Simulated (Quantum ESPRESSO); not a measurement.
# puckered GeS, 1 layer, stepped through biaxial strain, part 4 of 7

Aim: how the results for puckered GeS, 1 layer change with biaxial strain.

Quantum ESPRESSO 7.5; plane-wave DFT, PBE, GBRV ultrasoft pseudopotentials.

So far. Step 2 (Variable-cell relaxation of the reference):  The last row is no step: it is a fresh SCF in the final cell with a new plane-wave basis, -0 meV from the row before. Step 3 (Relaxation with pw.x, -4 %): The relaxation lowers the energy by 14 meV an atom.

## Step 6: Band structure, -4 %

Bands along a path place the edges.

Input file m0.bands.in:

```
&control
  prefix = 'm0.bands'
  outdir = './out'
  pseudo_dir = './pseudo'
  calculation = 'bands'
/
&system
  ibrav = 0
  nat = 4
  ntyp = 2
  ecutwfc = 40
  ecutrho = 200
  occupations = 'smearing'
  smearing = 'fd'
  degauss = 0.002
  nbnd = 26
/
&electrons
  conv_thr = 1e-07
  mixing_beta = 0.4
  electron_maxstep = 120
  mixing_mode = 'plain'
/
ATOMIC_SPECIES
  Ge  72.6300  ge_pbe_v1.4.uspp.F.UPF
  S   32.0600  s_pbe_v1.4.uspp.F.UPF
CELL_PARAMETERS angstrom
  4.33403351520000 0.00000000000000 0.00000000000000
  0.00000000000000 3.49477729152000 0.00000000000000
  0.00000000000000 0.00000000000000 17.44000000000000
ATOMIC_POSITIONS crystal
  Ge  0.057898810100 0.000000000000 0.425558540100
  S   0.442101189900 0.500000000000 0.437838551000
  S   0.942101189900 0.000000000000 0.562161449000
  Ge  0.557898810100 0.500000000000 0.574441459900
K_POINTS crystal_b
5
  0.0000000000 0.0000000000 0.0000000000 12
  0.5000000000 0.0000000000 0.0000000000 12
  0.5000000000 0.5000000000 0.0000000000 12
  0.0000000000 0.5000000000 0.0000000000 12
  0.0000000000 0.0000000000 0.0000000000 1
```

Run with:

```sh
cp -r out/m0.scf.save out/m0.bands.save
cp out/m0.scf.xml out/m0.bands.xml
OMP_NUM_THREADS=1 mpirun -n 4 pw.x -nk 4 -in m0.bands.in > m0.bands.out
```

Log:

```text
[banner, memory and clock lines left out]
Program PWSCF v.7.5 starts

          URL

     Atomic positions and unit cell read from directory:
     ./out/m0.bands.save/

     Message from routine setup:
     using ibrav=0 with symmetry is DISCOURAGED, use correct ibrav instead

     G-vector sticks info

     bravais-lattice index     =            0
     lattice parameter (alat)  =       8.1901  a.u.
     unit-cell volume          =    1782.6039 (a.u.)^3
     number of atoms/cell      =            4
     number of atomic types    =            2
     number of electrons       =        40.00
     number of Kohn-Sham states=           26
     kinetic-energy cutoff     =      40.0000  Ry
     charge density cutoff     =     200.0000  Ry
     Exchange-correlation=  SLA  PW   PBX  PBC
                           (   1   4   3   4   0   0   0)

     celldm(1)=   8.190136  celldm(2)=   0.000000  celldm(3)=   0.000000
     celldm(4)=   0.000000  celldm(5)=   0.000000  celldm(6)=   0.000000

     crystal axes: (cart. coord. in units of alat)
               a(1) = (   1.000000   0.000000   0.000000 )
               a(2) = (   0.000000   0.806357   0.000000 )
               a(3) = (   0.000000   0.000000   4.023965 )

     reciprocal axes: (cart. coord. in units 2 pi/alat)
               b(1) = (  1.000000  0.000000  0.000000 )
               b(2) = (  0.000000  1.240146  0.000000 )
               b(3) = (  0.000000  0.000000  0.248511 )

     PseudoPot. # 1 for Ge read from file:
     ./pseudo/ge_pbe_v1.4.uspp.F.UPF
     Pseudo is Ultrasoft + core correction, Zval = 14.0
     Generated by new atomic code, or converted to UPF format
     Using radial grid of  873 points,  6 beta functions with:
                l(1) =   0
                l(2) =   0
                l(3) =   1
                l(4) =   1
                l(5) =   2
                l(6) =   2
     Q(r) pseudized with  8 coefficients,  rinner =    1.400   1.400   1.400
                                                       1.400   1.400

     PseudoPot. # 2 for S  read from file:
     ./pseudo/s_pbe_v1.4.uspp.F.UPF
     Pseudo is Ultrasoft + core correction, Zval =  6.0
     Generated by new atomic code, or converted to UPF format
     Using radial grid of  907 points,  6 beta functions with:
                l(1) =   0
                l(2) =   0
                l(3) =   1
                l(4) =   1
                l(5) =   2
                l(6) =   2
     Q(r) pseudized with  8 coefficients,  rinner =    1.300   1.300   1.300
                                                       1.300   1.300

     atomic species   valence    mass     pseudopotential
     Ge               14.00    72.63000     Ge( 1.00)
     S                 6.00    32.06000     S ( 1.00)

      4 Sym. Ops. (no inversion) found ( 2 have fractional translation)

   Cartesian axes

     site n.     atom                  positions (alat units)
         1        Ge     tau(   1) = (   0.0578988   0.0000000   1.7124328  )
         2        S      tau(   2) = (   0.4421012   0.4031784   1.7618471  )
         3        S      tau(   3) = (   0.9421012   0.0000000   2.2621181  )
         4        Ge     tau(   4) = (   0.5578988   0.4031784   2.3115324  )

     number of k points=    49  Fermi-Dirac smearing, width (Ry)=  0.0020
                       cart. coord. in units 2pi/alat
        k(    1) = (   0.0000000   0.0000000   0.0000000), wk =   0.0408163
        k(    2) = (   0.0416667   0.0000000   0.0000000), wk =   0.0408163
        k(    3) = (   0.0833333   0.0000000   0.0000000), wk =   0.0408163
        k(    4) = (   0.1250000   0.0000000   0.0000000), wk =   0.0408163
        k(    5) = (   0.1666667   0.0000000   0.0000000), wk =   0.0408163
        k(    6) = (   0.2083333   0.0000000   0.0000000), wk =   0.0408163
        k(    7) = (   0.2500000   0.0000000   0.0000000), wk =   0.0408163
        k(    8) = (   0.2916667   0.0000000   0.0000000), wk =   0.0408163
        k(    9) = (   0.3333333   0.0000000   0.0000000), wk =   0.0408163
        k(   10) = (   0.3750000   0.0000000   0.0000000), wk =   0.0408163
        k(   11) = (   0.4166667   0.0000000   0.0000000), wk =   0.0408163
        k(   12) = (   0.4583333   0.0000000   0.0000000), wk =   0.0408163
        k(   13) = (   0.5000000   0.0000000   0.0000000), wk =   0.0408163
        k(   14) = (   0.5000000   0.0516727   0.0000000), wk =   0.0408163
        k(   15) = (   0.5000000   0.1033455   0.0000000), wk =   0.0408163
        k(   16) = (   0.5000000   0.1550182   0.0000000), wk =   0.0408163
        k(   17) = (   0.5000000   0.2066910   0.0000000), wk =   0.0408163
        k(   18) = (   0.5000000   0.2583637   0.0000000), wk =   0.0408163
        k(   19) = (   0.5000000   0.3100365   0.0000000), wk =   0.0408163
        k(   20) = (   0.5000000   0.3617092   0.0000000), wk =   0.0408163
        k(   21) = (   0.5000000   0.4133819   0.0000000), wk =   0.0408163
        k(   22) = (   0.5000000   0.4650547   0.0000000), wk =   0.0408163
        k(   23) = (   0.5000000   0.5167274   0.0000000), wk =   0.0408163
        k(   24) = (   0.5000000   0.5684002   0.0000000), wk =   0.0408163
        k(   25) = (   0.5000000   0.6200729   0.0000000), wk =   0.0408163
        k(   26) = (   0.4583333   0.6200729   0.0000000), wk =   0.0408163
        k(   27) = (   0.4166667   0.6200729   0.0000000), wk =   0.0408163
        k(   28) = (   0.3750000   0.6200729   0.0000000), wk =   0.0408163
        k(   29) = (   0.3333333   0.6200729   0.0000000), wk =   0.0408163
        k(   30) = (   0.2916667   0.6200729   0.0000000), wk =   0.0408163
        k(   31) = (   0.2500000   0.6200729   0.0000000), wk =   0.0408163
        k(   32) = (   0.2083333   0.6200729   0.0000000), wk =   0.0408163
        k(   33) = (   0.1666667   0.6200729   0.0000000), wk =   0.0408163
        k(   34) = (   0.1250000   0.6200729   0.0000000), wk =   0.0408163
        k(   35) = (   0.0833333   0.6200729   0.0000000), wk =   0.0408163
        k(   36) = (   0.0416667   0.6200729   0.0000000), wk =   0.0408163
        k(   37) = (   0.0000000   0.6200729   0.0000000), wk =   0.0408163
        k(   38) = (   0.0000000   0.5684002   0.0000000), wk =   0.0408163
        k(   39) = (   0.0000000   0.5167274   0.0000000), wk =   0.0408163
        k(   40) = (   0.0000000   0.4650547   0.0000000), wk =   0.0408163
        k(   41) = (   0.0000000   0.4133819   0.0000000), wk =   0.0408163
        k(   42) = (   0.0000000   0.3617092   0.0000000), wk =   0.0408163
        k(   43) = (   0.0000000   0.3100365   0.0000000), wk =   0.0408163
        k(   44) = (   0.0000000   0.2583637   0.0000000), wk =   0.0408163
[...]
4.9995   4.9995

          k = 0.5000 0.5684 0.0000 (  7630 PWs)   bands (ev):

   -25.2523 -25.2523 -25.2323 -25.2323 -25.2045 -25.2045 -25.1999 -25.1999
   -25.1744 -25.1744 -13.4583 -13.4583  -8.7582  -8.7582  -5.7475  -5.7475
    -4.8675  -4.8675  -2.4759  -2.4759   2.4118   2.4118   3.7746   3.7746
     4.9128   4.9128

          k = 0.5000 0.6201 0.0000 (  7640 PWs)   bands (ev):

   -25.2525 -25.2525 -25.2321 -25.2321 -25.2046 -25.2046 -25.1999 -25.1999
   -25.1743 -25.1743 -13.4360 -13.4360  -8.7748  -8.7748  -5.6787  -5.6787
    -4.9920  -4.9920  -2.4686  -2.4686   2.4057   2.4057   3.8187   3.8187
     4.8734   4.8734

          k = 0.4583 0.6201 0.0000 (  7640 PWs)   bands (ev):

   -25.2524 -25.2524 -25.2321 -25.2321 -25.2046 -25.2046 -25.1999 -25.1999
   -25.1743 -25.1743 -13.4404 -13.4404  -8.7802  -8.7802  -5.6741  -5.6741
    -4.9537  -4.9537  -2.4683  -2.4683   2.4004   2.4004   3.7472   3.7472
     4.8747   4.8747

          k = 0.4167 0.6201 0.0000 (  7620 PWs)   bands (ev):

   -25.2523 -25.2523 -25.2320 -25.2320 -25.2046 -25.2046 -25.2000 -25.2000
   -25.1743 -25.1743 -13.4533 -13.4533  -8.7960  -8.7960  -5.6537  -5.6537
    -4.8474  -4.8474  -2.4664  -2.4664   2.3784   2.3784   3.5563   3.5563
     4.8638   4.8638

          k = 0.3750 0.6201 0.0000 (  7632 PWs)   bands (ev):

   -25.2521 -25.2521 -25.2320 -25.2320 -25.2046 -25.2046 -25.2002 -25.2002
   -25.1743 -25.1743 -13.4737 -13.4737  -8.8217  -8.8217  -5.6053  -5.6053
    -4.6909  -4.6909  -2.4601  -2.4601   2.3177   2.3177   3.3029   3.3029
     4.8069   4.8069

          k = 0.3333 0.6201 0.0000 (  7612 PWs)   bands (ev):

   -25.2519 -25.2519 -25.2319 -25.2319 -25.2046 -25.2046 -25.2005 -25.2005
   -25.1743 -25.1743 -13.4997 -13.4997  -8.8557  -8.8557  -5.5205  -5.5205
    -4.5030  -4.5030  -2.4449  -2.4449   2.1756   2.1756   3.0628   3.0628
     4.6464   4.6464

          k = 0.2917 0.6201 0.0000 (  7612 PWs)   bands (ev):

   -25.2516 -25.2516 -25.2319 -25.2319 -25.2045 -25.2045 -25.2008 -25.2008
   -25.1743 -25.1743 -13.5295 -13.5295  -8.8958  -8.8958  -5.3974  -5.3974
    -4.3007  -4.3007  -2.4153  -2.4153   1.9183   1.9183   2.8989   2.8989
     4.3289   4.3289

          k = 0.2500 0.6201 0.0000 (  7586 PWs)   bands (ev):

   -25.2513 -25.2513 -25.2318 -25.2318 -25.2045 -25.2045 -25.2011 -25.2011
   -25.1743 -25.1743 -13.5608 -13.5608  -8.9390  -8.9390  -5.2395  -5.2395
    -4.0999  -4.0999  -2.3662  -2.3662   1.5792   1.5792   2.8052   2.8052
     3.8935   3.8935

          k = 0.2083 0.6201 0.0000 (  7580 PWs)   bands (ev):

   -25.2510 -25.2510 -25.2318 -25.2318 -25.2045 -25.2045 -25.2014 -25.2014
   -25.1743 -25.1743 -13.5915 -13.5915  -8.9822  -8.9822  -5.0557  -5.0557
    -3.9145  -3.9145  -2.2967  -2.2967   1.2243   1.2243   2.7437   2.7437
     3.4110   3.4110

          k = 0.1667 0.6201 0.0000 (  7592 PWs)   bands (ev):

   -25.2507 -25.2507 -25.2317 -25.2317 -25.2044 -25.2044 -25.2017 -25.2017
   -25.1743 -25.1743 -13.6195 -13.6195  -9.0221  -9.0221  -4.8593  -4.8593
    -3.7533  -3.7533  -2.2162  -2.2162   0.9092   0.9092   2.6739   2.6739
     2.9443   2.9443

          k = 0.1250 0.6201 0.0000 (  7592 PWs)   bands (ev):

   -25.2504 -25.2504 -25.2317 -25.2317 -25.2043 -25.2043 -25.2020 -25.2020
   -25.1743 -25.1743 -13.6432 -13.6432  -9.0560  -9.0560  -4.6694  -4.6694
    -3.6176  -3.6176  -2.1467  -2.1467   0.6808   0.6808   2.3858   2.3858
     2.7249   2.7249

          k = 0.0833 0.6201 0.0000 (  7592 PWs)   bands (ev):

   -25.2503 -25.2503 -25.2316 -25.2316 -25.2043 -25.2043 -25.2023 -25.2023
   -25.1743 -25.1743 -13.6611 -13.6611  -9.0818  -9.0818  -4.5095  -4.5095
    -3.5054  -3.5054  -2.1128  -2.1128   0.5725   0.5725   1.9764   1.9764
     2.6839   2.6839

          k = 0.0417 0.6201 0.0000 (  7606 PWs)   bands (ev):

   -25.2501 -25.2501 -25.2316 -25.2316 -25.2042 -25.2042 -25.2024 -25.2024
   -25.1743 -25.1743 -13.6722 -13.6722  -9.0978  -9.0978  -4.4031  -4.4031
    -3.4232  -3.4232  -2.1151  -2.1151   0.5752   0.5752   1.6505   1.6505
     2.6658   2.6658

          k = 0.0000 0.6201 0.0000 (  7614 PWs)   bands (ev):

   -25.2501 -25.2501 -25.2316 -25.2316 -25.2042 -25.2042 -25.2025 -25.2025
   -25.1743 -25.1743 -13.6760 -13.6760  -9.1033  -9.1033  -4.3659  -4.3659
    -3.3913  -3.3913  -2.1229  -2.1229   0.6027   0.6027   1.5152   1.5152
     2.6601   2.6601

          k = 0.0000 0.5684 0.0000 (  7600 PWs)   bands (ev):

   -25.2500 -25.2499 -25.2324 -25.2313 -25.2047 -25.2038 -25.2026 -25.2021
   -25.1749 -25.1740 -13.8744 -13.5099  -9.2798  -8.8547  -4.4289  -4.3775
    -3.4487  -3.3541  -2.1268  -2.0755   0.4223   0.8511   1.3964   1.7617
     2.3258   3.0029

          k = 0.0000 0.5167 0.0000 (  7600 PWs)   bands (ev):

   -25.2496 -25.2493 -25.2336 -25.2316 -25.2052 -25.2032 -25.2025 -25.2017
   -25.1757 -25.1740 -14.0907 -13.3894  -9.3739  -8.5479  -4.5337  -4.4679
    -3.5534  -3.3189  -2.0617  -2.0300   0.3298   1.1556   1.4246   1.9690
     2.1501   3.3359

          k = 0.0000 0.4651 0.0000 (  7582 PWs)   bands (ev):

   -25.2490 -25.2484 -25.2351 -25.2324 -25.2058 -25.2027 -25.2021 -25.2010
   -25.1767 -25.1741 -14.3119 -13.3225  -9.3838  -8.1982  -4.6443  -4.6123
    -3.7036  -3.2925  -2.0234  -1.9390   0.3534   1.4813   1.5940   1.7231
     2.5524   3.6313

          k = 0.0000 0.4134 0.0000 (  7611 PWs)   bands (ev):

   -25.2484 -25.2473 -25.2367 -25.2337 -25.2065 -25.2022 -25.2015 -25.2001
   -25.1778 -25.1745 -14.5278 -13.3079  -9.3194  -7.8212  -4.7815  -4.7339
    -3.8760  -3.2819  -2.0700  -1.7885   0.5096   1.3884   1.8797   1.9400
     3.0275   3.8365

          k = 0.0000 0.3617 0.0000 (  7607 PWs)   bands (ev):

   -25.2479 -25.2460 -25.2382 -25.2354 -25.2072 -25.2019 -25.2008 -25.1989
   -25.1790 -25.1749 -14.7308 -13.3354  -9.2020  -7.4339  -4.9545  -4.7865
    -4.0450  -3.2807  -2.1597  -1.6366   0.7890   1.1526   2.2475   2.3488
     3.5362   3.8751

          k = 0.0000 0.3100 0.0000 (  7605 PWs)   bands (ev):

   -25.2482 -25.2446 -25.2391 -25.2374 -25.2078 -25.2016 -25.1999 -25.1976
   -25.1802 -25.1753 -14.9151 -13.3906  -9.0583  -7.0550  -5.1182  -4.7993
    -4.1852  -3.2744  -2.2696  -1.5006   0.9430   1.1635   2.6564   2.7516
     3.7681   4.0486

          k = 0.0000 0.2584 0.0000 (  7599 PWs)   bands (ev):

   -25.2492 -25.2433 -25.2395 -25.2391 -25.2085 -25.2015 -25.1991 -25.1963
   -25.1813 -25.1758 -15.0765 -13.4591  -8.9137  -6.7058  -5.2639  -4.7933
    -4.2606  -3.2488  -2.3766  -1.3895   0.7660   1.5995   3.0435   3.0719
     3.6359   4.3797

          k = 0.0000 0.2067 0.0000 (  7623 PWs)   bands (ev):

   -25.2508 -25.2427 -25.2409 -25.2386 -25.2091 -25.2014 -25.1983 -25.1950
   -25.1822 -25.1762 -15.2120 -13.5288  -8.7872  -6.4076  -5.3856  -4.8105
    -4.2294  -3.1991  -2.4606  -1.3061   0.6231   2.0612   3.1608   3.2554
     3.6168   4.2152

          k = 0.0000 0.1550 0.0000 (  7639 PWs)   bands (ev):

   -25.2524 -25.2439 -25.2404 -25.2378 -25.2096 -25.2013 -25.1976 -25.1939
   -25.1830 -25.1765 -15.3194 -13.5908  -8.6889  -6.1778  -5.4785  -4.8586
    -4.1009  -3.1370  -2.5033  -1.2485   0.5139   2.5018   2.9378   3.2182
     3.7241   4.0773

          k = 0.0000 0.1033 0.0000 (  7637 PWs)   bands (ev):

   -25.2537 -25.2452 -25.2397 -25.2372 -25.2100 -25.2012 -25.1970 -25.1931
   -25.1836 -25.1768 -15.3971 -13.6391  -8.6213  -6.0247  -5.5390  -4.9102
    -3.9369  -3.0875  -2.4961  -1.2129   0.4375   2.5917   2.8445   3.1426
     3.7720   3.9780

          k = 0.0000 0.0517 0.0000 (  7659 PWs)   bands (ev):

   -25.2546 -25.2461 -25.2391 -25.2367 -25.2102 -25.2012 -25.1966 -25.1925
   -25.1839 -25.1770 -15.4441 -13.6694  -8.5826  -5.9440  -5.5684  -4.9462
    -3.8032  -3.0638  -2.4607  -1.1941   0.3923   2.3181   2.9898   3.1053
     3.8403   3.9182

          k = 0.0000 0.0000 0.0000 (  7667 PWs)   bands (ev):

   -25.2549 -25.2464 -25.2390 -25.2366 -25.2103 -25.2012 -25.1965 -25.1924
   -25.1841 -25.1770 -15.4598 -13.6798  -8.5700  -5.9203  -5.5759  -4.9589
    -3.7517  -3.0580  -2.4414  -1.1884   0.3774   2.2164   2.9979   3.1059
     3.8983   3.9039

     XML data file, pseudopotentials, collected wavefunctions

                                        0.00s GPU  (     608 calls)
```

Wall time 41 s (4 MPI ranks of Arm Neoverse V1, shared host); peak memory 0.39 GiB; 2.7 min of CPU time.

This step gave:

* conduction bottom, on the run's zero: 0.3298 eV
* gap by band count: 1.190 eV

Band numbers count within the set of bands kept for display. Electronic bands along the path, in eV, zero at the highest filled level of the SCF mesh; v1 is the highest filled band, c1 the lowest empty one:

| point | v4 | v3 | v2 | v1 | c1 | c2 | c3 | c4 |
| --- | --- | --- | --- | --- | --- | --- | --- | --- |
| Γ | -2.89 | -2.20 | -1.58 | -0.33 | 1.24 | 3.08 | 3.86 | 3.97 |
| halfway | -2.61 | -1.60 | -1.05 | -0.70 | 1.85 | 2.74 | 3.33 | 3.98 |
| X | -1.97 | -1.97 | -0.35 | -0.35 | 2.48 | 2.48 | 3.30 | 3.30 |
| halfway | -2.82 | -2.82 | -1.23 | -1.23 | 3.02 | 3.02 | 4.16 | 4.16 |
| S | -4.13 | -4.13 | -1.61 | -1.61 | 3.27 | 3.27 | 4.68 | 4.68 |
| halfway | -3.24 | -3.24 | -1.51 | -1.51 | 2.44 | 2.44 | 3.67 | 3.67 |
| Y | -2.53 | -2.53 | -1.26 | -1.26 | 1.46 | 1.46 | 2.38 | 2.38 |
| halfway | -3.32 | -2.41 | -1.41 | -0.64 | 1.80 | 2.02 | 3.52 | 3.61 |
| Γ | -2.89 | -2.20 | -1.58 | -0.33 | 1.24 | 3.08 | 3.86 | 3.97 |

Along this path the valence top lies near X and the conduction bottom near Y.

(Part 4 of 7 ends here.)

[Logs are printed without paths, hosts, clocks, repeated set-up lines and the standing remarks that a program may print on its own settings, such as how far it seeks lower states.]

[Hosts, paths, dates, database ids (printed as entryN), source tags and the programs' standing remarks are cut or masked in the printed files.]

[Maps of the electrostatic potential energy from the unnamed code leave out the sawtooth potential of an applied field or a dipole correction, so their vacuum need not be flat; planar profiles and work functions include it.]
